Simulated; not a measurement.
# Dielectric response of Na2S (110) films, part 4 of 5

Aim: the electronic and static ε of antifluorite Na2S (110) from films of several thicknesses in a field.

Plane-wave DFT, PBE, built-in PAW (the session's first sound run).

So far, electron affinity, upper face (eV): step 2 (relaxing the slab, 12 atoms, units 4) 2.29; step 9 (18 atoms, units 6) 2.34; step 13 (27 atoms, units 9) 2.34.

## Step 15: Atoms held, 27 atoms, units 9, field -0.1 V/Å

The input, input.yaml:

```yaml
crystal:
  lattice:
    - [4.62447835, 0.0, 0.0]
    - [0.0, 6.54, 0.0]
    - [0.0, 0.0, 36.4979133958]
  atoms:
    - { symbol: S, position: [0.5, 0.5, 0.247332147] }
    - { symbol: Na, position: [0.0, 0.7287608664, 0.2468681601] }
    - { symbol: Na, position: [0.0, 0.2712391336, 0.2468681601] }
    - { symbol: S, position: [0.0, 0.0, 0.3070799273] }
    - { symbol: Na, position: [0.5, 0.2513063917, 0.3089286944] }
    - { symbol: Na, position: [0.5, 0.7486936083, 0.3089286944] }
    - { symbol: S, position: [0.5, 0.5, 0.3729832939] }
    - { symbol: Na, position: [0.0, 0.7500144421, 0.3722206074] }
    - { symbol: Na, position: [0.0, 0.2499855579, 0.3722206074] }
    - { symbol: S, position: [0.0, 0.0, 0.4360028053] }
    - { symbol: Na, position: [0.5, 0.2505623884, 0.4362897117] }
    - { symbol: Na, position: [0.5, 0.7494376116, 0.4362897117] }
    - { symbol: S, position: [0.5, 0.5, 0.4999999976] }
    - { symbol: Na, position: [0.0, 0.7503715356, 0.4999999972] }
    - { symbol: Na, position: [0.0, 0.2496284644, 0.4999999972] }
    - { symbol: S, position: [0.0, 0.0, 0.5639971918] }
    - { symbol: Na, position: [0.5, 0.2505623896, 0.5637102843] }
    - { symbol: Na, position: [0.5, 0.7494376104, 0.5637102843] }
    - { symbol: S, position: [0.5, 0.5, 0.6270167067] }
    - { symbol: Na, position: [0.0, 0.7500144443, 0.6277793918] }
    - { symbol: Na, position: [0.0, 0.2499855557, 0.6277793918] }
    - { symbol: S, position: [0.0, 0.0, 0.6929200767] }
    - { symbol: Na, position: [0.5, 0.2513063933, 0.6910713082] }
    - { symbol: Na, position: [0.5, 0.7486936067, 0.6910713082] }
    - { symbol: S, position: [0.5, 0.5, 0.7526678572] }
    - { symbol: Na, position: [0.0, 0.7287608671, 0.7531318431] }
    - { symbol: Na, position: [0.0, 0.2712391329, 0.7531318431] }
kpoints:
  mp_grid: { grid: [6, 4, 1] }
hamiltonian:
  xc: pbe
scf:
  occupations: { method: fixed }
  convergence: { dr2_threshold: 1.0e-10 }
efield:
  axis: 3
  dipole_correction: true
  ramp_position: 0.9586
  ramp_width: 0.0828
  amplitude: -0.1
output:
  write_potential: true
  write_density: true
  volumetric_format: npy
```

On the command line:

```
dft run input.yaml --threads 4 --pin off --max-ram 8192MiB --backend cpu --events-out ev --progress --plain --runs-dir out
```

Numbers of over 12 decimals in the logs are rounded to 6 here.

What it wrote:

```text
[...]
Crystal: 27 atoms, lattice volume = 1103.846 Å³
Basis set: ecut = 420 eV, 21603 PW (Γ)
Bands: 135, of which v1, the nominal top of the filled ones, is band 108 counted from 1 (107 counted from 0)
Symmetry: 4 space group operations
k-points: 12 of 24
[...]
k-point 0: bands = [... 104 lower, -0.7799, -0.6256, -0.6007, -0.5081, 1.4270, 1.8503, 2.2637, 2.8336, ... 23 higher]
  k-point 1: bands = [... 104 lower, -0.8190, -0.6629, -0.5486, -0.5320, 1.8963, 2.3519, 2.5981, 3.0276, ... 23 higher]
  k-point 2: bands = [... 104 lower, -0.8671, -0.6790, -0.5566, -0.5042, 2.5185, 2.9893, 3.1163, 3.3058, ... 23 higher]
  k-point 11: bands = [... 104 lower, -0.9300, -0.8835, -0.6003, -0.4459, 3.0637, 3.6102, 3.9078, 3.9393, ... 23 higher]
[key lines of the parts left out:]
SCF converged after 13 iterations
Free energy (F): -34901.832038 eV
Fermi energy:    -0.408206 eV
Dipole field:    D = -0.043125 V/Å  (p = -0.263073 e·Å, saw-weighted, corrected)
```

The job ended after 78 s (4 threads of Arm Neoverse V1, shared host; peak memory 3.8 GiB; 5.1 min of CPU time).

The dipole is -0.263 e·Å, and the gap on the mesh 1.835 eV.

## Step 16: Response with the atoms held, 27 atoms, units 9

This step: plane-wave DFT, PBE, built-in PAW; response to a field along the normal, atoms held.

Local field over the applied field, running mean. From the potentials at -0.1 and 0.1 V/Å; running mean over 2.312 Å, taken twice. The local field over applied field by z:

```
z (Å)  local field over applied field
    5                           0.982
    6                           0.918
    7                           0.753
    8                           0.505
    9                           0.302
   10                           0.232
   11                           0.258
   12                           0.290
   13                           0.293
   14                           0.284
   15                           0.281
   16                           0.284
   17                           0.287
   18                           0.287
   19                           0.287
   20                           0.286
   21                           0.282
   22                           0.281
   23                           0.289
   24                           0.295
   25                           0.276
   26                           0.239
   27                           0.249
   28                           0.389
   29                           0.634
   30                           0.850
   31                           0.960
   32                           0.992
```

The induced dipole is that of a conductor 15.74 Å thick.

## Step 17: Relaxing in the field, 27 atoms, units 9, field 0.05 V/Å

This step: plane-wave DFT, PBE, built-in PAW.

The same pair of relaxations in the field for this thickness.

input.yaml: that of step 15 with these lines changed.

```diff
@@ -45,3 +45,6 @@
   ramp_width: 0.0828
-  amplitude: -0.1
+  amplitude: 0.05
+relax:
+  f_tol: 0.0006
+  max_steps: 70
 output:
```

What it wrote:

```text
[...]
Crystal: 27 atoms, lattice volume = 1103.846 Å³
Basis set: ecut = 420 eV, 21603 PW (Γ), exchange–correlation on 64×90×500 points (8 copies of the dense FFT grid, shifted against one another)
Bands: 135, of which v1, the nominal top of the filled ones, is band 108 counted from 1 (107 counted from 0)
Symmetry: 4 space group operations
k-points: 12 of 24
[...]
- { symbol: S, position: [0, 0, 0.563911] }
[...]
- { symbol: S, position: [0.500000, 0.500000, 0.626923] }
[...]
- { symbol: S, position: [0, 0, 0.692863] }
    - { symbol: Na, position: [0.500000, 0.251272, 0.691109] }
    - { symbol: Na, position: [0.500000, 0.748728, 0.691109] }
    - { symbol: S, position: [0.500000, 0.500000, 0.752540] }
    - { symbol: Na, position: [0, 0.728758, 0.753258] }
    - { symbol: Na, position: [0, 0.271242, 0.753258] }
[key lines of the parts left out:]
SCF converged after 7 iterations
Free energy (F): -34901.822216 eV
Fermi energy:    -0.601011 eV
Dipole field:    D = 0.026317 V/Å  (p = 0.160540 e·Å, saw-weighted, corrected)
```

The job ended after 2.3 min (4 threads; peak memory 3.3 GiB).

The steps of the relaxation:

```
step  energy less that of the first step (eV)  largest force component (eV/Å)
   1                                   0.0000                          0.0295
   2                                  -0.0007                          0.0053
   3                                  -0.0007                          0.0004
```

The run keeps the 4 symmetry operations that it works with, so distortions that break them were not tested.

The relaxed structure:

```xyz
27
Lattice="4.6245 0.0000 0.0000 0.0000 6.5400 0.0000 0.0000 0.0000 36.4979" Properties=species:S:1:pos:R:3
S     2.3122    3.2700    9.0201
Na    0.0000    4.7660    9.0135
Na    0.0000    1.7740    9.0135
S     0.0000    0.0000   11.2048
Na    2.3122    1.6438   11.2749
Na    2.3122    4.8962   11.2749
S     2.3122    3.2700   13.6086
Na    0.0000    4.9052   13.5867
Na    0.0000    1.6348   13.5867
S     0.0000    0.0000   15.9098
Na    2.3122    1.6387   15.9247
Na    2.3122    4.9013   15.9247
S     2.3122    3.2700   18.2453
Na    0.0000    4.9075   18.2507
Na    0.0000    1.6325   18.2507
S     0.0000    0.0000   20.5816
Na    2.3122    1.6387   20.5759
Na    2.3122    4.9013   20.5759
S     2.3122    3.2700   22.8814
Na    0.0000    4.9051   22.9152
Na    0.0000    1.6349   22.9152
S     0.0000    0.0000   25.2881
Na    2.3122    1.6433   25.2241
Na    2.3122    4.8967   25.2241
S     2.3122    3.2700   27.4661
Na    0.0000    4.7661   27.4923
Na    0.0000    1.7739   27.4923
```

The relaxation took 3 steps and lowered the energy by 7.3e-4 eV; the largest force on the free atoms ends at 3.8e-4 eV/Å.

The dipole is 0.161 e·Å, and the gap on the mesh 2.161 eV.

## Step 18: Relaxing in the field, 27 atoms, units 9, field -0.05 V/Å

The opposite sign, again from the field-free geometry; the difference of the two cancels what relaxes without a field.

input.yaml: that of step 17 with these lines changed.

```diff
@@ -45,3 +45,3 @@
   ramp_width: 0.0828
-  amplitude: 0.05
+  amplitude: -0.05
 relax:
```

What it wrote:

```text
[...]
Crystal: 27 atoms, lattice volume = 1103.846 Å³
Basis set: ecut = 420 eV, 21603 PW (Γ), exchange–correlation on 64×90×500 points (8 copies of the dense FFT grid, shifted against one another)
Bands: 135, of which v1, the nominal top of the filled ones, is band 108 counted from 1 (107 counted from 0)
Symmetry: 4 space group operations
k-points: 12 of 24
[...]
- { symbol: S, position: [0, 0, 0.564091] }
[...]
- { symbol: S, position: [0.500000, 0.500000, 0.627139] }
[...]
- { symbol: S, position: [0, 0, 0.693002] }
    - { symbol: Na, position: [0.500000, 0.251351, 0.691081] }
    - { symbol: Na, position: [0.500000, 0.748649, 0.691081] }
    - { symbol: S, position: [0.500000, 0.500000, 0.752859] }
    - { symbol: Na, position: [0, 0.728747, 0.753041] }
    - { symbol: Na, position: [0, 0.271253, 0.753041] }
[key lines of the parts left out:]
SCF converged after 7 iterations
Free energy (F): -34901.822216 eV
Fermi energy:    -0.601011 eV
Dipole field:    D = -0.026317 V/Å  (p = -0.160541 e·Å, saw-weighted, corrected)
```

Wall time 2.3 min (4 threads); peak memory 3.3 GiB.

Step by step:

```
step  energy less that of the first step (eV)  largest force component (eV/Å)
   1                                   0.0000                          0.0295
   2                                  -0.0007                          0.0053
   3                                  -0.0007                          0.0004
```

Forces are held to the 4 operations that the run works with; a distortion that breaks them can't arise in this run.

Final coordinates:

```cif
data_structure
_symmetry_space_group_name_H-M 'P 1'
_symmetry_Int_Tables_number 1
_cell_length_a 4.6245
_cell_length_b 6.5400
_cell_length_c 36.4979
_cell_angle_alpha 90.000
_cell_angle_beta 90.000
_cell_angle_gamma 90.000
_cell_volume 1103.85
loop_
_atom_site_label
_atom_site_type_symbol
_atom_site_fract_x
_atom_site_fract_y
_atom_site_fract_z
_atom_site_occupancy
S1 S 0.50000 0.50000 0.24746 1
Na2 Na 0.00000 0.72876 0.24674 1
Na3 Na 0.00000 0.27124 0.24674 1
S4 S 0.00000 0.00000 0.30714 1
Na5 Na 0.50000 0.25127 0.30889 1
Na6 Na 0.50000 0.74873 0.30889 1
S7 S 0.50000 0.50000 0.37308 1
Na8 Na 0.00000 0.75002 0.37215 1
Na9 Na 0.00000 0.24998 0.37215 1
S10 S 0.00000 0.00000 0.43609 1
Na11 Na 0.50000 0.25057 0.43624 1
Na12 Na 0.50000 0.74943 0.43624 1
S13 S 0.50000 0.50000 0.50010 1
Na14 Na 0.00000 0.75039 0.49995 1
Na15 Na 0.00000 0.24961 0.49995 1
S16 S 0.00000 0.00000 0.56409 1
Na17 Na 0.50000 0.25056 0.56368 1
Na18 Na 0.50000 0.74944 0.56368 1
S19 S 0.50000 0.50000 0.62714 1
Na20 Na 0.00000 0.75003 0.62774 1
Na21 Na 0.00000 0.24997 0.62774 1
S22 S 0.00000 0.00000 0.69300 1
Na23 Na 0.50000 0.25135 0.69108 1
Na24 Na 0.50000 0.74865 0.69108 1
S25 S 0.50000 0.50000 0.75286 1
Na26 Na 0.00000 0.72875 0.75304 1
Na27 Na 0.00000 0.27125 0.75304 1
```

The relaxation took 3 steps and lowered the energy by 7.3e-4 eV; the largest force on the free atoms ends at 3.8e-4 eV/Å.

The dipole is -0.161 e·Å, and the gap on the mesh 2.161 eV.

## Step 19: Response with the atoms relaxed, 27 atoms, units 9

This step: plane-wave DFT, PBE, built-in PAW; response to a field along the normal, atoms relaxed.

This step gave:

| Quantity | Value |
| --- | --- |
| equivalent conductor thickness p/(ε₀AE) | 19.21 Å |
| inner field over outer field | 0.1367 |
| local ε in the middle | 7.316 |

Local field over the applied field, running mean. From the potentials at -0.05 and 0.05 V/Å; running mean over 2.312 Å, taken twice. The local field over applied field by z:

z (Å), local field over applied field and a bar:
```
        5      0.982 ##############################
        6      0.893 ###########################
        7      0.671 ####################
        8      0.327 #########
        9      0.036 
       10      0.060 #
       11      0.176 ####
       12      0.173 ####
       13      0.140 ###
       14      0.122 ###
       15      0.134 ###
       16      0.155 ####
       17      0.144 ###
       18      0.132 ###
       19      0.140 ###
       20      0.145 ###
       21      0.147 ###
       22      0.127 ###
       23      0.110 ##
       24      0.167 ####
       25      0.209 #####
       26      0.108 ##
       27      0.054 #
       28      0.181 #####
       29      0.498 ##############
       30      0.815 ########################
       31      0.956 #############################
       32      0.993 ##############################
```

The induced dipole is that of a conductor 19.21 Å thick.

## Step 20: Electronic ε from the series

This step: plane-wave DFT, PBE, built-in PAW; permittivity from the thickness series, atoms held.

Each added layer adds t(1 − 1/ε) to the dipole term, so the slope against thickness gives ε without a choice of where the film ends.

This step gave:

- slope: 0.7134
- intercept of the fit: 2.559 Å
- ε of the interior: 3.489

Table of equivalent conductor thickness by distance between the outer atoms:

```
distance between the outer atoms (Å)  equivalent conductor thickness (Å)
                                6.84                                7.44
                               11.49                                10.8
                               18.48                                15.7
```

By hand, from the thinnest and the thickest film: slope = (15.740 − 7.437) / (18.478 − 6.840) = 0.713, so ε = 1/(1 − 0.713) = 3.49.

## Step 21: Static ε from the series

This step: plane-wave DFT, PBE, built-in PAW; permittivity from the thickness series, atoms relaxed.

The same fit for the relaxed films. The nearer its slope lies to 1, the more ε hangs on small errors.

Numbers from this step:

```
slope                : 0.8651
intercept of the fit : 3.225 Å
ε of the interior    : 7.410
```

Table of equivalent conductor thickness by distance between the outer atoms:

```
distance between the outer atoms (Å)  equivalent conductor thickness (Å)
                                6.84                                9.14
                               18.48                                19.2
```

By hand, from the thinnest and the thickest film: slope = (19.210 − 9.142) / (18.479 − 6.840) = 0.865, so ε = 1/(1 − 0.865) = 7.41. One nm of such a film has the capacitance of 3.9/7.41 = 0.53 nm of SiO₂ (its equivalent oxide thickness).

## Step 22: The bulk crystal

This step: plane-wave DFT, PBE, built-in PAW.

System of this step: antifluorite Na2S. Symmetry: Fm-3m, No. 225, cubic system. Conventional cell: a = 6.540 Å, b = 6.540 Å, c = 6.540 Å, α = 90.00°, β = 90.00°, γ = 90.00°. S has 8 Na at 2.83 Å nearest. Na has 4 S at 2.83 Å nearest. Farther neighbours and most contacts between anions are not listed.

Band edges are better read in the bulk than in a thin slab, where confinement and surface states shift them. The bulk run gives them against its mean potential.

The input, input.yaml:

```yaml
crystal:
  lattice:
    - [0.0, 3.27, 3.27]
    - [3.27, 0.0, 3.27]
    - [3.27, 3.27, 0.0]
  atoms:
    - { symbol: S, position: [0.0, 0.0, 0.0] }
    - { symbol: Na, position: [0.25, 0.25, 0.25] }
    - { symbol: Na, position: [0.75, 0.75, 0.75] }
kpoints:
  mp_grid: { grid: [8, 8, 8] }
  band_path: { path: [VBM, CBM], npoints: 1 }
hamiltonian:
  xc: pbe
scf:
  occupations: { method: fixed }
  convergence: { dr2_threshold: 1.0e-09 }
output:
  eigenvalues: true
checkpoint:
  write: bulk.run
  compress: false
  write_wavefunctions: false
```

What it wrote:

```text
[...]
Crystal: 3 atoms, lattice volume = 69.932 Å³
Basis set: ecut = 420 eV, 1363 PW (Γ)
Bands: 16, of which v1, the nominal top of the filled ones, is band 12 counted from 1 (11 counted from 0)
Symmetry: 48 space group operations
[...]
k-points: 29 of 512
[...]
SCF iter   1: F=—  HF=-3878.142817 eV  |F-HF|=—  |Δ(HF+E_count)|=         —  Δρ=3.25e-4  dr2=9.37e-5  ethr=1.77e-3  ⟨swp⟩=4.5  Hψ=1958  notcnv=0  defer=47
[...]
SCF iter   9: F=-3878.141982 eV  HF=-3878.141982 eV  |F-HF|=1.60e-10  |Δ(HF+E_count)|=   1.13e-9  Δρ=3.75e-7  dr2=2.11e-10  ethr=4.17e-12  ⟨swp⟩=4.3  Hψ=1511  notcnv=0
SCF 1 converged in 9 iterations: F = -3878.141982 eV  dr2 = 2.11e-10
[...]
SCF converged after 9 iterations
Free energy (F): -3878.141982 eV
[...]
Internal energy: -3878.141982 eV  (E = F + TS)
E sigma→0 (E₀):  -3878.141982 eV
Fermi energy:    2.036513 eV
[...]
--- Band table (eV; the first three rows and the last of 29) ---
  k-point 0: bands = [... 8 lower, -8.1022, 2.0365, 2.0365, 2.0365, 4.5258, 9.7604, 9.7604, 9.7604]
  k-point 1: bands = [... 8 lower, -8.0680, 1.6656, 2.0161, 2.0161, 5.0021, 9.5379, 9.8546, 9.8546]
  k-point 2: bands = [... 8 lower, -7.9837, 1.0369, 1.9683, 1.9683, 5.8787, 9.0793, 9.6817, 9.6817]
  k-point 28: bands = [... 8 lower, -7.7822, 1.0205, 1.0205, 1.4564, 6.8482, 9.2517, 9.2517, 9.3160]
```

It took 1.2 s on 4 threads; peak memory 0.44 GiB; 3.9 s of CPU time.

Numbers from this step:

```
gap on the k-mesh                  : 2.489 eV
gap along the path                 : 2.489 eV
smallest direct gap along the path : 2.489 eV
gap, the smaller of path and mesh  : 2.489 eV
```

The gap is 2.49 eV.

## Step 23: Band edges against the vacuum, levels PBE

This step: plane-wave DFT, PBE, built-in PAW; band edges against the vacuum, bulk levels by PBE.

System of this step: Na2S (110), 9 units. The cell holds 27 atoms: 9 S and 18 Na. Cell: a = 4.624 Å, b = 6.540 Å, c = 36.498 Å, α = 90.0°, β = 90.0°, γ = 90.0°. It derives from Na2S (antifluorite Na2S). Vacuum lies along c.

The averaged potential in the middle of the thickest slab ties the bulk's levels to the vacuum level.

The input, align.yaml:

```yaml
surface:
  bulk: { run: bulk.run }
  slab: { run: rel9.run, axis: 3 }
  face: plus
  period: 2.31224
```

On the command line:

```
dft align-bands align.yaml -- --threads 4 --pin off
```

What it wrote:

```text
plus face
ionisation energy 4.775 eV
electron affinity 2.286 eV
  bulk: levels by pbe on the potential of pbe; from 17.09 to 19.41 Å its average varies by 0.0697 eV and climbs by -0.0000; the bulk's density to 0.72 % (its layers are strained against the bulk's: take a thicker slab or side, or run the bulk at their strain); the bulk's run parts from the cell's at basis.xc_grid
  vacuum: slopes by 0.0000 eV/Å; line-up 5.0196 eV
  the slab's own level stands +0.203 eV from the bulk's
  of the slab's run: published_levels_not_confirmed; its band edges are its mesh's, and a band can turn off it. A run with kpoints.band_path: { path: [VBM, CBM], npoints: 1 } finds the zone's; the potential's macroscopic average varies by 0.0697 eV from 17.093 to 19.405 Å, more than 0.03 eV: the crystal is too thin there to have an interior, or the window reaches out of it, or the period is not the layers'
```

Elapsed: 0.06 s, on 4 threads.

Numbers from this step:

```yaml
ionisation_energy: 4.775 eV
electron_affinity: 2.286 eV
slab_level_shift: 0.2034 eV
```

Check by hand: ionisation energy less affinity, 4.78 − (2.29) = 2.49 eV, is the bulk gap at this level.

The program warns that the averaged potential varies by 0.07 eV in the slab's middle, which these edges carry as an error.

(Continued in part 5 of 5.)

[Logs are printed without paths, hosts, clocks, repeated set-up lines and the standing remarks that a program may print on its own settings, such as how far it seeks lower states.]

[Hosts, paths, dates, database ids (printed as entryN), source tags and the programs' standing remarks are cut or masked in the printed files.]

[Maps of the electrostatic potential energy from the program leave out the sawtooth potential of an applied field or a dipole correction, so their vacuum need not be flat; planar profiles and work functions include it.]
